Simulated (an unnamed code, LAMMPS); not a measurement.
# How settings change the result for amorphous Hg33S25Se8 (66 atoms), part 2 of 2

Aim: see how far forces, energy and pressure of amorphous Hg33S25Se8 (66 atoms) move when the settings change, and what each change costs. A setting counts as converged where the r.m.s. difference of forces stays under 1 % of the r.m.s. force.

unnamed code; Kohn-Sham DFT, PBE, PAW (set soft_2), plane waves.

The cell: 33 Hg, 25 S and 8 Se. The quench rate of 300 K/ps far exceeds what a furnace or splat quench reaches. The starting topology of bonds comes from the classical model. Only the Γ point is sampled, in a cell whose shortest periodic width is 12 Å. No spin–orbit coupling is included.

So far. Step 9 (Own harder PAW set (690 eV)): Forces differ from the reference by 1.5 meV/Å r.m.s., 0.39 % of their size. It took 89 s and 14 cycles; the reference's time can't be set against it, since the two runs asked for unlike analyses. Step 10 (Other settings): Forces differ from the reference by 19 meV/Å r.m.s., 4.9 % of their size, over a tolerance of 1 %; the energy by +0.20 meV/atom.

**12. What the reference run shows (continued)**

ELF in the ac plane at fractional y = 0.850, with atoms of Hg and S and Se within 0.2 Å of it. It is the smooth field of the valence electrons, not physical close to the nuclei.

Ten even steps from '0' (0.01) to '9' (0.87), each cell a mean:
```
3332210158999842233325994489620001
0112221137899741111115999899620000
0122221112443210000002578875300000
1122211000124443100000123321000000
5677642002699998620002477764200002
8987985104997489731113799986212114
9821796114895279622322588874233324
8966984222588887334543246542355533
4788742344335653245654322222455542
1233224666432212345654320012344432
0000135676532101234443210012333221
0000123455432100112221000257887641
0000122222221100000000001478668873
2211123321111111000011222587326873
3432223310011222333212322478778852
5654222100001236888632222247887424
6765321000001379879962222123443235
5654320000001488547973111000001234
3332210000000368999862000000000122
4566531000000135665421000001221112
8889972000000012333332101112333236
8316983001221123566543223332333248
9647961025776323567642368864232248
8988630148999632455533798897321126
```
Columns run along a (12.0 Å), rows up along c (12.0 Å). Atoms in or near the plane, at fractional coordinates: Hg at (0.04, 0.31), Hg at (0.53, 0.06), Hg at (0.25, 0.57), S at (0.38, 0.74), S at (0.06, 0.09), S at (0.08, 0.72), Se at (0.85, 0.43).

Within 0.4 eV of the Fermi level the largest share is S p (59 % of the projected weight).

**13. Local order**

These statistics describe the geometry on which the runs were made.

Density 7.67 g/cm³, 26.41 Å³ an atom.

g(r), total and by pair (bins of 0.2 Å):

| r (Å) | total | Hg-Hg | Hg-S | Hg-Se | S-S | S-Se | Se-Se |
| --- | --- | --- | --- | --- | --- | --- | --- |
| 2.50 | 2.14 | 0.00 | 5.50 | 0.40 | 0.00 | 0.00 | 0.00 |
| 2.70 | 2.65 | 0.00 | 4.10 | 8.63 | 0.00 | 0.51 | 0.00 |
| 2.90 | 0.57 | 0.00 | 0.50 | 1.61 | 1.03 | 0.42 | 0.00 |
| 3.10 | 0.86 | 0.53 | 0.60 | 0.26 | 2.79 | 0.00 | 4.59 |
| 3.30 | 0.55 | 0.94 | 0.23 | 0.73 | 1.00 | 0.00 | 0.00 |
| 3.50 | 0.55 | 1.46 | 0.07 | 0.22 | 0.55 | 0.29 | 1.70 |
| 3.70 | 0.65 | 1.40 | 0.37 | 0.00 | 0.83 | 0.51 | 0.00 |
| 3.90 | 1.11 | 1.93 | 0.73 | 1.23 | 0.87 | 0.90 | 0.00 |
| 4.10 | 1.60 | 2.58 | 0.69 | 0.31 | 2.91 | 2.47 | 1.30 |
| 4.30 | 1.79 | 1.52 | 1.41 | 2.11 | 2.41 | 2.65 | 2.31 |
| 4.50 | 1.27 | 1.38 | 1.03 | 1.15 | 1.52 | 0.86 | 6.40 |
| 4.70 | 0.91 | 0.87 | 0.99 | 0.84 | 0.70 | 0.94 | 1.94 |
| 4.90 | 0.88 | 0.59 | 1.23 | 0.77 | 0.37 | 1.30 | 0.00 |
| 5.10 | 0.76 | 0.63 | 1.03 | 0.31 | 0.60 | 0.94 | 0.00 |
| 5.30 | 0.74 | 0.68 | 0.89 | 0.66 | 0.79 | 0.37 | 0.00 |
| 5.50 | 0.60 | 0.68 | 0.55 | 0.62 | 0.59 | 0.46 | 1.46 |
| 5.70 | 0.97 | 0.82 | 1.06 | 0.97 | 1.15 | 0.65 | 1.33 |
| 5.90 | 0.97 | 0.66 | 1.14 | 1.51 | 0.84 | 0.60 | 1.25 |

Bonds by pair of elements; cutoffs follow the first minimum of g(r), held within bounds set by covalent radii, and pairs that aren't listed don't count as bonded:

| pair A-B | cutoff (Å) | bonds | mean length (Å) | spread (Å) | shortest (Å) | B about A | A about B |
| --- | --- | --- | --- | --- | --- | --- | --- |
| Hg-S | 3.02 | 83 | 2.63 | 0.098 | 2.50 | 2.52 | 3.32 |
| Hg-Se | 3.08 | 30 | 2.73 | 0.081 | 2.59 | 0.909 | 3.75 |

How many atoms have how many bonded neighbours:

| element | mean | 1 | 2 | 3 | 4 | 5 |
| --- | --- | --- | --- | --- | --- | --- |
| Hg | 3.42 | 0 | 0 | 19 | 14 | 0 |
| S | 3.32 | 1 | 2 | 11 | 10 | 1 |
| Se | 3.75 | 0 | 0 | 3 | 4 | 1 |

Bond angles (no mean is given where the spread exceeds 20°):

| angle | count | mean (°) | spread (°) |
| --- | --- | --- | --- |
| Hg-S-Hg | 105 | - | - |
| S-Hg-S | 78 | 108 | 15.2 |
| S-Hg-Se | 51 | 109 | 12.7 |
| Hg-Se-Hg | 43 | - | - |
| Se-Hg-Se | 12 | 108 | 10.2 |

Bond length by coordination (bonds to H left out):

| element | coordination | atoms | mean bond length (Å) |
| --- | --- | --- | --- |
| Hg | 3 | 19 | 2.65 |
| Hg | 4 | 14 | 2.66 |
| S | 1 | 1 | 2.56 |
| S | 2 | 2 | 2.61 |
| S | 3 | 11 | 2.64 |
| S | 4 | 10 | 2.62 |
| S | 5 | 1 | 2.65 |
| Se | 3 | 3 | 2.74 |
| Se | 4 | 4 | 2.7 |
| Se | 5 | 1 | 2.80 |

Rings of the network by King's shortest-path rule, up to 12 atoms, one path for each pair of neighbours; H, halogens, alkali and alkaline-earth atoms are left out, and the last column divides by all other atoms, bonded or not:

| ring size (atoms) | rings | per network atom |
| --- | --- | --- |
| 4 | 3 | 0.045 |
| 6 | 36 | 0.545 |
| 8 | 52 | 0.788 |
| 10 | 12 | 0.182 |
| 12 | 1 | 0.015 |

Counting bonds as in the table, 58 % of Hg atoms have 3, 44 % of S atoms have 3 and 50 % of Se atoms have 4 bonded neighbours. Rings of 8 atoms are the most common (50 % of those counted); sizes run from 4 to 12, where the search stops.

The surroundings of Se59, one of the 8 Se atoms, nearest first, numbered as they follow in the input and with coordinates relative to it.

| atom | x | y | z | distance (Å) | bonds | Fx | Fy | Fz (eV/Å) |
| --- | --- | --- | --- | --- | --- | --- | --- | --- |
| Se59 | 0.00 | 0.00 | 0.00 | 0.00 | 4 | -0.11 | 0.01 | -0.19 |
| Hg4 | -0.27 | 2.66 | -0.61 | 2.74 | 4 | 0.36 | -0.12 | -0.58 |
| Hg29 | 1.26 | -0.49 | -2.43 | 2.78 | 3 | -0.24 | -0.05 | 0.02 |
| Hg10 | 1.55 | -2.07 | 1.07 | 2.80 | 3 | -0.79 | -0.34 | 0.14 |
| Hg27 | 0.84 | 0.97 | 2.53 | 2.83 | 3 | -0.21 | -0.20 | -0.13 |
| Se65 | -2.76 | -0.91 | 0.90 | 3.05 | 3 | -0.08 | 0.64 | 0.08 |
| S34 | 2.60 | 2.18 | -1.58 | 3.74 | 2 | -0.07 | 0.27 | 0.52 |
| Hg8 | 3.81 | 0.26 | -0.17 | 3.82 | 3 | -0.09 | 0.47 | -0.06 |
| Se61 | 3.44 | -0.81 | 2.57 | 4.37 | 5 | 0.61 | 0.25 | -0.21 |
| Se63 | -2.58 | 3.55 | 0.32 | 4.40 | 4 | -0.10 | -0.34 | -0.45 |

The column of bonds counts only the pairs Hg-S within 3.02 Å, Hg-Se within 3.08 Å; other neighbours, such as metal atoms beside each other in a compound, aren't counted, and periodic images can show an atom twice.

**14. What came out**

```json
{"free energy per atom": "-7911.1304 eV/atom", "pressure": "1.245 GPa", "r.m.s. force component": "0.3906 eV/Å", "wall time of the 8 DFT runs": "8.8 min"}
```

Tightening the reference moves its forces by 0.049 % with a cutoff of 500 eV and 0.0018 % with the preset high at the same cutoff, within the tolerance. No finished run tests a denser k-mesh on its own, so convergence there is open, and in a cell without a clear gap sampling can be the largest error. Of the other numerical variants, support functions low (0.21 %) stays within 1 % of the reference; scf.occupations.method = "methfessel_paxton" and scf.occupations.width = 0.2 (4.9 %) lies over 1 %. Among the changes of functional, dispersion, potentials or spin set against this reference, functional PBEsol moves the forces most, by 60 meV/Å r.m.s. (15 %). At 66 atoms the run with support functions low takes roughly 4.3 times the time of plane waves (whose run also made extra analyses, so the like-for-like ratio is larger), in 16 SCF cycles against 13. Differences between support functions and plane waves include what basis error the plane-wave run still has.

Counting bands leaves a spacing of only 0.051 eV (at Γ alone), which the smearing bridges: 2 levels are partly filled by over 2 %, so a gap, if any, is small at this level. Counting bonds as in the table, 58 % of Hg atoms have 3, 44 % of S atoms have 3 and 50 % of Se atoms have 4 bonded neighbours.

What to keep in mind: The geometry was minimised with a classical potential after classical dynamics and isn't relaxed at this level: its force components are 0.39 eV/Å r.m.s.

Wall times in the study that this comes from, which may hold more runs than are used here (Hg33Se8S25, 66 atoms), on shared hosts:

| program | run | level | k-mesh | cutoff | hardware | runs | wall time |
| --- | --- | --- | --- | --- | --- | --- | --- |
| unnamed code | SCF and DOS | PBE | 1×1×1 | 420 eV | 4 threads of Arm Neoverse V2 | 2 | 44 s each |
| unnamed code | SCF and DOS | PBE, low-accuracy support functions | 1×1×1 | 420 eV | 4 threads of Arm Neoverse V2 | 1 | 3.1 min |
| unnamed code | SCF and DOS | PBE | 1×1×1 | 500 eV | 4 threads of Arm Neoverse V2 | 1 | 46 s |
| unnamed code | SCF and DOS | revPBE | 1×1×1 | 420 eV | 4 threads of Arm Neoverse V2 | 1 | 39 s |
| unnamed code | SCF and DOS | PBEsol | 1×1×1 | 420 eV | 4 threads of Arm Neoverse V2 | 1 | 38 s |
| unnamed code | SCF and DOS | PBE | 1×1×1 | 690 eV | 4 threads of Arm Neoverse V2 | 1 | 89 s |
| unnamed code | SCF and DOS (altered settings) | PBE | 1×1×1 | 420 eV | 4 threads of Arm Neoverse V2 | 1 | 37 s |

[Logs are printed without paths, hosts, clocks, repeated set-up lines and the standing remarks that a program may print on its own settings, such as how far it seeks lower states.]

[Hosts, paths, dates, database ids (printed as entryN), source tags and the programs' standing remarks are cut or masked in the printed files.]
